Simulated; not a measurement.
# From PBEsol to G0W0: HfS2/HfS2 (1T bilayer)

How far does one-shot GW move the PBEsol gap of HfS2/HfS2 (1T bilayer)?

Main program and level: unnamed code; PBEsol, then G0W0 on it, plane waves, PAW.

### 1. Set-up

The cell holds 6 atoms: 2 Hf and 4 S. Cell: a = 3.640 Å, b = 3.640 Å, c = 44.800 Å, α = 90.0°, β = 90.0°, γ = 120.0°. Regions: layer 1 (HfS2), 3 atoms (1 Hf and 2 S); layer 2 (HfS2), 3 atoms (1 Hf and 2 S). Vacuum lies along c.

As a file:

```cif
data_structure
_symmetry_space_group_name_H-M 'P 1'
_symmetry_Int_Tables_number 1
_cell_length_a 3.6400
_cell_length_b 3.6400
_cell_length_c 44.8000
_cell_angle_alpha 90.000
_cell_angle_beta 90.000
_cell_angle_gamma 120.000
_cell_volume 514.06
loop_
_atom_site_label
_atom_site_type_symbol
_atom_site_fract_x
_atom_site_fract_y
_atom_site_fract_z
_atom_site_occupancy
Hf1 Hf 0.00000 0.00000 0.43415 1
S2 S 0.33333 0.66667 0.46652 1
S3 S 0.66667 0.33333 0.40179 1
Hf4 Hf 0.00000 0.00000 0.56585 1
S5 S 0.33333 0.66667 0.59821 1
S6 S 0.66667 0.33333 0.53348 1
```

The start is a generated structure, not a measured one. At the settings of the band run the largest force is still 0.08 eV/Å. Spin-orbit coupling is left out unless a step names it. The Coulomb interaction is cut off across the vacuum.

The logs state that the PAW files were generated under PBE.

### 2. Relaxation

The structure is relaxed first.

This step: DFT, PBEsol-D3(BJ), plane waves, PAW; PAW set soft_1.

The input, input.yaml:

```yaml
crystal:
  lattice:
    - [3.64, 0.0, 0.0]
    - [-1.82, 3.1523324698, 0.0]
    - [0.0, 0.0, 44.8]
  atoms:
    - { symbol: Hf, position: [0.0, 0.0, 0.4341517857] }
    - { symbol: S, position: [0.3333333333, 0.6666666667, 0.4665178572] }
    - { symbol: S, position: [0.6666666667, 0.3333333333, 0.4017857142] }
    - { symbol: Hf, position: [0.0, 0.0, 0.5658482143] }
    - { symbol: S, position: [0.3333333333, 0.6666666667, 0.5982142858] }
    - { symbol: S, position: [0.6666666667, 0.3333333333, 0.5334821428] }
  periodic: [true, true, false]
kpoints:
  mp_grid: { grid: [6, 6, 1] }
hamiltonian:
  xc: pbesol
  dispersion: d3bj
  pseudopotentials: { kind: paw, paw: { folder: soft_1 }, xc_functional: pbe }
scf:
  occupations: { method: fermi_dirac, width: 0.02 }
relax:
  f_tol: 0.01
  max_steps: 100
  cell: {}
```

Started as:

```bash
$ dft run input.yaml --threads 8 --pin off --max-ram 17510MiB --backend cpu --events-out ev --progress --plain --runs-dir out
```

Numbers of over 12 decimals in the logs are rounded to 6 here.

The program printed:

```text
Engine: dft, aarch64-unknown-linux-gnu
Pseudopotentials: kind: paw
Pseudopotential: Hf, paw, valence charge 26, recommended cutoff 420 eV (normal), soft_1/Hf.paw
Pseudopotential: S, paw, valence charge 6, recommended cutoff 420 eV (normal), soft_1/S.paw
Functional definition: PBEsol
  exchange = pbesol_x
  correlation = pbesol_c
Crystal: 6 atoms, lattice volume = 514.057 Å³
Basis set: ecut = 420 eV, 9893 PW (Γ), exchange–correlation on 50×50×600 points (8 copies of the dense FFT grid, shifted against one another)
Bands: 46, of which v1, the nominal top of the filled ones, is band 38 counted from 1 (37 counted from 0)
Symmetry: 12 space group operations
Space group: P-3m1 (ITA 164), of the structure as read, at distance tolerance 8.0e-5 Å
k-points: 7 of 36
Non-local potential: Hf, projectors of the file, l = 0: 3, l = 1: 2, l = 2: 2, l = 3: 3
Non-local potential: S, projectors of the file, l = 0: 2, l = 1: 2, l = 2: 1
PAW form: soft (Blöchl's): semilocal exchange-correlation on the pseudo side does not see the compensation charge
PAW frozen core: Hf, regenerated for the run's functional, and the local potential with it (the file was generated under x = pbe(κ = 0.804, μ = 0.219515), c = pbe(β = 0.066725))
PAW frozen core: S, regenerated for the run's functional, and the local potential with it (the file was generated under x = pbe(κ = 0.804, μ = 0.219515), c = pbe(β = 0.066725))
PAW one-centre angular grid: Hf, 590 points (default); XC on 64 Gauss nodes
PAW one-centre angular grid: S, 110 points (default); XC on 64 Gauss nodes
Initial density: superposition of atomic densities (neutral atoms: chi_scale 0, normalization atom)
Initial wavefunctions: pseudopotential atomic-orbital guess
Functional: x = pbesol(κ = 0.804, μ = 0.123457), c = pbesol(β = 0.046)
SCF iter   1: F=—  HF=-34749.710913 eV  |F-HF|=—  |Δ(HF+E_count)|=         —  Δρ=2.58e-2  dr2=5.40e0  ethr=3.10e-3  ⟨swp⟩=16.0  Hψ=2146  notcnv=0
preconditioner: auto → Resta (q_TF=auto, 1.984 Å⁻¹)  ε∞=2.2  [insulator: Δε(μ)=2.047 eV  Ē_g=11.453 eV  σ=0.020 eV  W_gap=1.00  n_scr=28 (ndim 8)  ℏωp=12.7 eV  f_vac=0.724  D(μ)=0.00/eV (n_scr^D=0)  ε∞_Penn≈2.2  vacuum switching on, ρ_ref=9.5e-3 e/Å³]
SCF iter   2: F=—  HF=-34748.176692 eV  |F-HF|=—  |Δ(HF+E_count)|=    1.53e0  Δρ=1.02e-2  dr2=6.17e-1  ethr=3.10e-3  ⟨swp⟩=4.7  Hψ=841  notcnv=0  defer=16
SCF iter   3: F=—  HF=-34748.057377 eV  |F-HF|=—  |Δ(HF+E_count)|=   1.19e-1  Δρ=5.09e-3  dr2=1.32e-1  ethr=8.12e-4  ⟨swp⟩=3.9  Hψ=705  notcnv=0  defer=16
SCF iter   4: F=—  HF=-34748.039469 eV  |F-HF|=—  |Δ(HF+E_count)|=   1.79e-2  Δρ=2.12e-3  dr2=1.34e-2  ethr=1.74e-4  ⟨swp⟩=4.3  Hψ=787  notcnv=0  defer=16
SCF iter   5: F=—  HF=-34748.041516 eV  |F-HF|=—  |Δ(HF+E_count)|=   2.05e-3  Δρ=3.92e-4  dr2=4.51e-3  ethr=1.76e-5  ⟨swp⟩=3.0  Hψ=672  notcnv=0  defer=16
SCF iter   6: F=—  HF=-34748.041050 eV  |F-HF|=—  |Δ(HF+E_count)|=   4.66e-4  Δρ=1.97e-4  dr2=9.26e-4  ethr=5.93e-6  ⟨swp⟩=3.4  Hψ=652  notcnv=0  defer=16
SCF iter   7: F=—  HF=-34748.040992 eV  |F-HF|=—  |Δ(HF+E_count)|=   5.87e-5  Δρ=9.64e-5  dr2=3.98e-5  ethr=1.22e-6  ⟨swp⟩=3.6  Hψ=568  notcnv=0  defer=16
SCF iter   8: F=—  HF=-34748.040973 eV  |F-HF|=—  |Δ(HF+E_count)|=   1.85e-5  Δρ=2.47e-5  dr2=2.77e-6  ethr=5.23e-8  ⟨swp⟩=3.0  Hψ=671  notcnv=0  defer=16
SCF iter   9: F=—  HF=-34748.040976 eV  |F-HF|=—  |Δ(HF+E_count)|=   2.71e-6  Δρ=8.31e-6  dr2=3.90e-7  ethr=3.64e-9  ⟨swp⟩=3.0  Hψ=724  notcnv=0  defer=16
SCF iter  10: F=-34748.040977 eV  HF=-34748.040977 eV  |F-HF|=9.94e-9  |Δ(HF+E_count)|=   6.35e-7  Δρ=2.44e-6  dr2=4.95e-8  ethr=1.32e-10  ⟨swp⟩=7.9  Hψ=1684  notcnv=0
SCF 1 converged in 10 iterations: F = -34748.040977 eV  dr2 = 4.95e-8
  greatest PAW one-centre occupation: 0.998 electrons in one spin orbital (limit 2), on the Hf atom at site 3 (counted from 0), in its partial waves of l = 0
relax step   1: F+E_penalty+E_count = -34748.04097669 eV  Δ(F+E_penalty+E_count) = +0.000e0 eV  max|allowed force component| = 3.389e-1 eV/Å  Δτ_max = 0.0000 Å  P = -5.451 N/m  Ω = 514.057 Å³  fix = [c, alpha, beta]  reactions: c -0.000 N/m  (10 SCF iters, dr2 threshold 1.00e-7 eV, accepted)
[...]
relax step   2: F+E_penalty+E_count = -34748.14061804 eV  Δ(F+E_penalty+E_count) = -9.964e-2 eV  max|allowed force component| = 1.265e-1 eV/Å  Δτ_max = 0.1954 Å  P = +1.433 N/m  Ω = 489.028 Å³  energy of the carried Pulay correction = +1.526e-3 eV  fix = [c, alpha, beta]  reactions: c +0.000 N/m  (9 SCF iters, dr2 threshold 6.00e-7 eV, accepted)
[...]
relax step   3: F+E_penalty+E_count = -34748.14620319 eV  Δ(F+E_penalty+E_count) = -5.585e-3 eV  max|allowed force component| = 2.506e-2 eV/Å  Δτ_max = 0.0812 Å  P = +0.028 N/m  Ω = 492.813 Å³  energy of the carried Pulay correction = +1.290e-3 eV  fix = [c, alpha, beta]  reactions: c +0.000 N/m  (8 SCF iters, dr2 threshold 6.00e-7 eV, accepted)
[...]
relax step   4: F+E_penalty+E_count = -34748.14752672 eV  Δ(F+E_penalty+E_count) = -1.324e-3 eV  max|allowed force component| = 5.189e-2 eV/Å  Δτ_max = 0.0373 Å  P = -0.079 N/m  Ω = 492.291 Å³  energy of the carried Pulay correction = +1.322e-3 eV  fix = [c, alpha, beta]  reactions: c -0.000 N/m  (8 SCF iters, dr2 threshold 3.92e-8 eV, accepted)
[...]
relax step   5: F+E_penalty+E_count = -34748.14795512 eV  Δ(F+E_penalty+E_count) = -4.284e-4 eV  max|allowed force component| = 6.528e-3 eV/Å  Δτ_max = 0.0049 Å  P = +0.015 N/m  Ω = 492.820 Å³  energy of the carried Pulay correction = +1.290e-3 eV  fix = [c, alpha, beta]  reactions: c +0.000 N/m  (5 SCF iters, dr2 threshold 1.68e-7 eV, accepted)
[...]
relax step   6: F+E_penalty+E_count = -34748.14671020 eV  Δ(F+E_penalty+E_count) = +1.245e-3 eV  max|allowed force component| = 5.970e-3 eV/Å  Δτ_max = 0.0000 Å  P = +0.011 N/m  Ω = 492.820 Å³  fix = [c, alpha, beta]  reactions: c +0.000 N/m  stress off target by 1.07e-2 N/m on what of the cell is left free  SCF on the basis re-selected at this cell (its energy is not comparable with the rows above)  (9 SCF iters)
basis re-selected at this cell: Δ(F+E_penalty+E_count) = +1.245e-3 eV, ΔP = -0.004 N/m vs the last step (what re-selecting the basis moved, of the pressure what is left beyond the Pulay correction that the steps carried, after the strain that the cell walked since its last selection, with what the two solves' SCF thresholds leave and, on support functions, any second-order correction that the steps lacked; it is no measure of the basis error at this ecutwfc). The dense FFT grid was sized anew with the basis: this SCF ran on 24×24×300 points, the steps before it on 25×25×300, so part of this shift can come from that change (see relax.cell in the input reference). [rest of the remark cut]
SCF converged after 9 iterations
Free energy (F): -34748.146710 eV
Harris-Foulkes:  -34748.146710 eV  (|F-HF|=1.82e-10)
Internal energy: -34748.146710 eV  (E = F + TS)
E sigma→0 (E₀):  -34748.146710 eV
Fermi energy:    -5.749677 eV
--- Per-component energies (eV) ---
  E_band       = -1573.431280
  E_kinetic    = 1236.577756
  E_local      = -388138.476087  (includes V_loc(G=0)·N_el)
  E_nonlocal   = 274.839453
  E_hartree    = 193029.216397
  E_xc         = -881.248273
  E_vxc        = -839.515390  (∫ρ·V_xc dr)
  E_paw        = -17523.457342  (= ΣΔE_a)
  E_vpaw       = -165.289658  (= ΣTr[D̂ρ^β])
  E_aug_tail   = 0.000175  (compensation charges beyond the density's cutoff)
  E_ewald      = 177253.199303
  E_disp       = -1.548002  (pairwise vdW)
  E_core_change = 2.749910  (= ΣΔE_core)
  E_smearing   = -0.000000  (= −TS)
  E_closure    = 0.000000  (closes the sum)
  Σ components = -34748.146710   (vs F -34748.146710, Δ=0.00e0)
--- Forces (eV/Å), atoms counted from 1 ---
  atom   1  Hf     0.00000000    -0.00000000     0.00086645
  atom   2  S     -0.00000000    -0.00000000    -0.00451150
  atom   3  S      0.00000000     0.00000000     0.00596964
  atom   4  Hf    -0.00000000     0.00000000    -0.00086645
  atom   5  S      0.00000000    -0.00000000    -0.00596964
  atom   6  S     -0.00000000     0.00000000     0.00451150
  max |Σ_I F_I| component: 1.79e-17 eV/Å
--- 2D stress c σ (N/m, compression-positive) ---
        0.010740      -0.000000      -0.000000
        0.000000       0.010740       0.000000
       -0.000000       0.000000       0.000000
  P = ½ c Tr σ = 0.0107 N/m
--- Relaxed structure (5 steps of the walk, 5 accepted, 1 SCFs on fresh bases) ---
  F+E_penalty+E_count = -34748.14671020 eV   max|allowed force component| = 5.970e-3 eV/Å   (the final SCF, on the basis selected at the relaxed cell)
  cell:  # Å, volume = 492.8195 Å³
    - [3.564016, 0.0, 0]
    - [-1.782008, 3.086528, 0]
    - [0, 0, 44.8]
  atoms:
    - { symbol: Hf, position: [8.840114295263028e-19, 1.7680228590526148e-18, 0.437513] }
    - { symbol: S, position: [0.333333, 0.666667, 0.469996] }
    - { symbol: S, position: [0.666667, 0.333333, 0.405013] }
    - { symbol: Hf, position: [-8.84011429526312e-19, -1.768022859052615e-18, 0.562487] }
    - { symbol: S, position: [0.333333, 0.666667, 0.594987] }
    - { symbol: S, position: [0.666667, 0.333333, 0.530004] }
```

Run time: 11 s. Hardware: 8 threads of Arm Neoverse V1, shared host; peak memory 1.1 GiB; 79 s of CPU time.

The steps of the relaxation:

```
step  energy less that of the first step (eV)  largest force component (eV/Å)  volume (Å³)
   1                                   0.0000                          0.3389       514.06
   2                                  -0.0996                          0.1265       489.03
   3                                  -0.1052                          0.0251       492.81
   4                                  -0.1066                          0.0519       492.29
   5                                  -0.1070                          0.0065       492.82
  6*                                  -0.1057                          0.0060       492.82
```

Relaxation steps marked * repeat the geometry before them on a plane-wave basis chosen anew for their cell, so energy and pressure can jump there.

The run keeps the 12 symmetry operations that it works with, so distortions that break them were not tested.

```
cell as run  before  after  change
      a (Å)   3.640  3.564  -2.1 %
      b (Å)   3.640  3.564  -2.1 %
```

The atoms that moved most (Å, along periodic axes as changes of fractional coordinates times the final cell, across vacuum about the mean position):

```
atom     dx     dy      dz  length
  S6  0.000  0.000  -0.156   0.156
  S2  0.000  0.000   0.156   0.156
 Hf4  0.000  0.000  -0.151   0.151
 Hf1  0.000  0.000   0.151   0.151
  S3  0.000  0.000   0.145   0.145
  S5  0.000  0.000  -0.145   0.145
```

Final coordinates:

```xyz
6
Lattice="3.5640 0.0000 0.0000 -1.7820 3.0865 0.0000 0.0000 0.0000 44.8000" Properties=species:S:1:pos:R:3
Hf    0.0000    0.0000   19.6006
S     0.0000    2.0577   21.0558
S     1.7820    1.0288   18.1446
Hf    0.0000    0.0000   25.1994
S     0.0000    2.0577   26.6554
S     1.7820    1.0288   23.7442
```

### 3. Bands along the symmetry lines

Levels along a band path and on the mesh show where this functional puts the band edges.

This step: DFT, PBEsol, plane waves, PAW; PAW set soft_1.

The cell differs from the one that the last finished run ended in (c 44.800 → 40.200 Å).

The input, input.yaml:

```yaml
crystal:
  lattice:
    - [3.5640158242, 0.0, 0.0]
    - [-1.7820079121, 3.0865282433, 0.0]
    - [0.0, 0.0, 40.2]
  atoms:
    - { symbol: Hf, position: [0.0, 0.0, 0.4303632353] }
    - { symbol: S, position: [0.3333333333, 0.6666666667, 0.4665628858] }
    - { symbol: S, position: [0.6666666667, 0.3333333333, 0.3941438441] }
    - { symbol: Hf, position: [0.0, 0.0, 0.5696367647] }
    - { symbol: S, position: [0.3333333333, 0.6666666667, 0.6058561559] }
    - { symbol: S, position: [0.6666666667, 0.3333333333, 0.5334371142] }
  periodic: [true, true, false]
kpoints:
  mp_grid: { grid: [6, 6, 1] }
  band_path:
    path:
      - [0, 0, 0]
      - [0.5, 0, 0]
      - [0.3333333333333, 0.3333333333333, 0]
      - [0, 0, 0]
    npoints: 10
hamiltonian:
  xc: pbesol
  pseudopotentials: { kind: paw, paw: { folder: soft_1 }, xc_functional: pbe }
scf:
  occupations: { method: fermi_dirac, width: 0.02 }
  n_extra_bands: 6
output:
  eigenvalues: true
  forces: true
  stress: true
  write_density: true
  write_potential: true
  elf: true
  volumetric_format: npy
```

The program printed:

```text
[...]
Crystal: 6 atoms, lattice volume = 442.218 Å³
Basis set: ecut = 420 eV, 8505 PW (Γ), exchange–correlation on 48×48×540 points (8 copies of the dense FFT grid, shifted against one another)
Bands: 44, of which v1, the nominal top of the filled ones, is band 38 counted from 1 (37 counted from 0)
Symmetry: 12 space group operations
[...]
k-points: 7 of 36
[...]
SCF iter   1: F=—  HF=-34748.139561 eV  |F-HF|=—  |Δ(HF+E_count)|=         —  Δρ=2.72e-2  dr2=4.83e0  ethr=3.10e-3  ⟨swp⟩=15.6  Hψ=2164  notcnv=0
[...]
SCF iter  10: F=-34746.598711 eV  HF=-34746.598711 eV  |F-HF|=6.99e-8  |Δ(HF+E_count)|=   3.77e-7  Δρ=4.02e-6  dr2=7.18e-8  ethr=1.32e-10  ⟨swp⟩=29.9  Hψ=4113  notcnv=0
SCF 1 converged in 10 iterations: F = -34746.598711 eV  dr2 = 7.18e-8
[...]
NSCF: frozen V_eff on 31 k-points
SCF converged after 10 iterations
Free energy (F): -34746.598711 eV
[...]
Internal energy: -34746.598711 eV  (E = F + TS)
E sigma→0 (E₀):  -34746.598711 eV
Fermi energy:    -5.750123 eV
[...]
--- Forces (eV/Å), atoms counted from 1 ---
  atom   1  Hf    -0.00000000     0.00000000    -0.07770150
  atom   2  S      0.00000000     0.00000000    -0.03494095
  atom   3  S      0.00000000    -0.00000000    -0.05364451
  atom   4  Hf    -0.00000000    -0.00000000     0.07770150
  atom   5  S     -0.00000000     0.00000000     0.05364451
  atom   6  S      0.00000000    -0.00000000     0.03494095
  max |Σ_I F_I| component: 2.08e-17 eV/Å
--- 2D stress c σ (N/m, compression-positive) ---
        2.315403       0.000000       0.000000
        0.000000       2.315403       0.000000
        0.000000       0.000000       0.000000
  P = ½ c Tr σ = 2.3154 N/m
--- Band table (eV; the first three rows and the last of 7) ---
  k-point 0: bands = [... 34 lower, -6.3245, -6.3245, -6.1958, -6.1958, -4.3171, -4.3171, -4.2762, -4.2762, ... 2 higher]
  k-point 1: bands = [... 34 lower, -7.1059, -6.9827, -6.8129, -6.4793, -4.4837, -4.4547, -3.4695, -3.4549, ... 2 higher]
  k-point 2: bands = [... 34 lower, -7.6127, -7.4485, -7.2475, -6.9923, -5.0817, -5.0084, -2.5289, -2.4502, ... 2 higher]
  k-point 6: bands = [... 34 lower, -8.4108, -8.1616, -8.1616, -7.9982, -3.5381, -3.4004, -2.8439, -2.8439, ... 2 higher]
```

Elapsed: 4.7 s, on 8 threads; peak memory 1.2 GiB.

The column dr2 measures how far the density is from self-consistency, as an energy; F and HF (Harris–Foulkes) agree once it is small.

This step gave:

```yaml
filled_bands: 38
gap: 0.8998 eV
valence_top_at: Γ
conduction_bottom_at: M
least_direct_gap: 1.878 eV
cell_height: 40.2 Å
thickness_between_outer_atoms: 8.511 Å
ionisation_potential_top_face: 6.196 eV
electron_affinity_top_face: 5.296 eV
```

Over mesh and path the gap is 0.900 eV, from k = Γ to k = (0.500, 0.000, 0.000). The least direct gap found is 1.878 eV, at k = (0.300, 0.000, 0.000).

Electronic bands along the path, in eV, zero at the top of the highest nominally filled band:

```
  point  band 35  band 36  band 37  band 38  band 39  band 40  band 41  band 42
      Γ    -0.13    -0.13     0.00     0.00     1.88     1.88     1.92     1.92
halfway    -1.11    -0.94    -0.93    -0.49     1.40     1.43     3.24     3.30
      M    -1.85    -1.26    -1.10    -1.03     0.90     0.98     4.17     4.19
halfway    -2.30    -1.96    -1.69    -1.36     1.78     1.97     3.89     3.90
      K    -2.21    -1.97    -1.97    -1.80     2.66     2.80     3.35     3.35
halfway    -1.79    -1.74    -0.83    -0.69     2.12     2.27     2.42     2.64
      Γ    -0.13    -0.13     0.00     0.00     1.88     1.88     1.92     1.92
```

Electrostatic potential energy in the ca plane at fractional y = 0.000, with atoms of Hf within 0.2 Å of it. With pseudopotentials it is smooth inside the atoms' cores, unlike the true potential.

Ten even steps from '0' (-39 eV) to '9' (0 eV), each cell a mean:
```
99999999999999999999872010058999999974011037
99999999999999999999875201368999999986300258
99999999999999999999887656788999999888765678
99999999999999999998888888888899998888888888
99999999999999999998888888887889998878888888
99999999999999999999888777888899999888877788
99999999999999999999886433578999999987533478
99999999999999999999873000168999999985100047
99999999999999999999861032047999999974023026
```
Columns run along c (16.0 Å, from fractional 0.21 to 0.61 of the cell; values clipped at the 3rd and 97th percentile), rows up along a (3.6 Å). Atoms in or near the plane, at fractional coordinates: Hf at (0.43, 0.00), Hf at (0.57, 0.00).

ELF in the ca plane at fractional y = 0.000, with atoms of Hf within 0.2 Å of it. It is the smooth field of the valence electrons, not physical close to the nuclei.

Values, 5 rows by 16 columns, each cell a mean:
```
0.00 0.00 0.00 0.00 0.00 0.00 0.07 0.17 0.58 0.58 0.16 0.05 0.11 0.23 0.75 0.33
0.00 0.00 0.00 0.00 0.00 0.05 0.39 0.65 0.29 0.29 0.65 0.21 0.45 0.55 0.21 0.46
0.00 0.00 0.00 0.00 0.00 0.09 0.57 0.78 0.44 0.44 0.77 0.29 0.57 0.73 0.27 0.66
0.00 0.00 0.00 0.00 0.00 0.03 0.28 0.53 0.30 0.30 0.52 0.16 0.35 0.42 0.31 0.36
0.00 0.00 0.00 0.00 0.00 0.00 0.04 0.10 0.66 0.66 0.10 0.03 0.07 0.23 0.82 0.36
```
Columns run along c (16.0 Å, from fractional 0.21 to 0.61 of the cell), rows up along a (3.6 Å). Atoms in or near the plane, at fractional coordinates: Hf at (0.43, 0.00), Hf at (0.57, 0.00).

(Continued in part 2 of 2.)

[Paths, hosts, dates, memory and timing lines, banners, echoed tables and standing remarks are left out of the program output.]

[Logs are printed without paths, hosts, clocks, repeated set-up lines and the standing remarks that a program may print on its own settings, such as how far it seeks lower states.]

[Runs of the session that timed out or met a known fault of the program may be left out.]

[Cells called generated may have been cut or substituted from an entry of the Crystallography Open Database or the Materials Project.]

[Hosts, paths, dates, database ids (printed as entryN), source tags and the programs' standing remarks are cut or masked in the printed files.]
